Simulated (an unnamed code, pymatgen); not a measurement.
# What cell gives these lines?

The list is the powder pattern of one crystalline phase, taken with Cu Kα (mean) X-rays, λ = 1.54184 Å. It contains Ru, K and Cl.

The pattern is calculated, not measured: kinematic powder X-ray diffraction, neutral independent atoms without anomalous dispersion, Lorentz-polarisation factor of an unpolarised beam without monochromator (pymatgen; no thermal factor). In this Laue class inequivalent planes fall at the same angle; a line is named by one strong member, which may differ between radiations. Listed are lines of intensity 2 or more between 0° and 55°.

```tsv
2θ (°)	d (Å)	I
15.575	5.6896	66.5
19.705	4.5053	59.8
24.261	3.6686	33.8
25.214	3.5320	42.6
31.447	2.8448	2.6
32.204	2.7796	9.0
32.306	2.7711	8.3
37.386	2.4054	100.0
38.127	2.3604	8.9
40.026	2.2526	19.8
43.194	2.0945	15.8
45.147	2.0083	3.6
47.356	1.9196	3.6
47.969	1.8965	18.6
49.704	1.8343	2.3
51.766	1.7660	11.4
52.272	1.7501	10.2
53.838	1.7028	10.3
53.972	1.6989	32.0
```

**Task.** Index the lines, give the cell and say what the absences tell of the space group.

The lines index on hexagonal axes, where 1/d² = 4(h² + hk + k²)/(3a²) + l²/c². Least squares over the listed lines gives 4/(3a²) = 0.016422 and 1/c² = 0.014470 Å⁻².

| 2θ (°) | 1/d² obs | hkl | 1/d² calc |
| --- | --- | --- | --- |
| 15.575 | 0.03089 | 101 | 0.03089 |
| 19.705 | 0.04927 | 110 | 0.04927 |
| 24.261 | 0.07430 | 012 | 0.07430 |
| 25.214 | 0.08016 | 021 | 0.08016 |
| 31.447 | 0.12357 | 202 | 0.12357 |
| 32.204 | 0.12943 | 211 | 0.12943 |
| 32.306 | 0.13023 | 003 | 0.13023 |
| 37.386 | 0.17283 | 122 | 0.17284 |
| 38.127 | 0.17950 | 113 | 0.17949 |
| 40.026 | 0.19707 | 220 | 0.19707 |
| 43.194 | 0.22796 | 131 | 0.22796 |
| 45.147 | 0.24794 | 104 | 0.24794 |
| 47.356 | 0.27137 | 312 | 0.27137 |
| 47.969 | 0.27802 | 033 | 0.27803 |
| 49.704 | 0.29720 | 024 | 0.29720 |
| 51.766 | 0.32064 | 042 | 0.32064 |
| 52.272 | 0.32650 | 321 | 0.32650 |
| 53.838 | 0.34487 | 410 | 0.34487 |
| 53.972 | 0.34646 | 214 | 0.34647 |

Cell: a = 9.0105 Å, c = 8.3133 Å; volume 584.5 Å³.

All indices obey -h+k+l=3n, so the lattice is rhombohedrally centred (R). The space group sets no further condition on zones or rows. Absences alone leave R3, R-3, R32, R3m and R-3m; intensities must choose among them.

The lines alone don't give the cell's content. In the model, 3 formula units of KRuCl6 fill the cell, 24.4 Å³ a site, density 3.01 g/cm³.

The pattern was computed from this structure, KRuCl₆, R-3m (no. 166):

```csv
site,atom,x,y,z
3a,Ru,0,0,0
3b,K,0,0,1/2
18h,Cl,0.4279,0.2140,0.4925
```

A made-up structure: cell and coordinates come from a PBEsol relaxation of a made-up starting structure.

Wall times of the underlying runs (KRuCl6), all on 4 threads of Arm Neoverse V1, shared host:

| program | run | level | atoms | k-mesh | cutoff | wall time |
| --- | --- | --- | --- | --- | --- | --- |
| pymatgen | X-ray powder pattern | – | – | – | – | 1.6 s |
| unnamed code | cell relaxation | PBEsol | 8 | 5×5×5 | 420 eV | 29 s |

[Logs are printed without paths, hosts, clocks, repeated set-up lines and the standing remarks that a program may print on its own settings, such as how far it seeks lower states.]

[A formula made up here can match a known compound.]
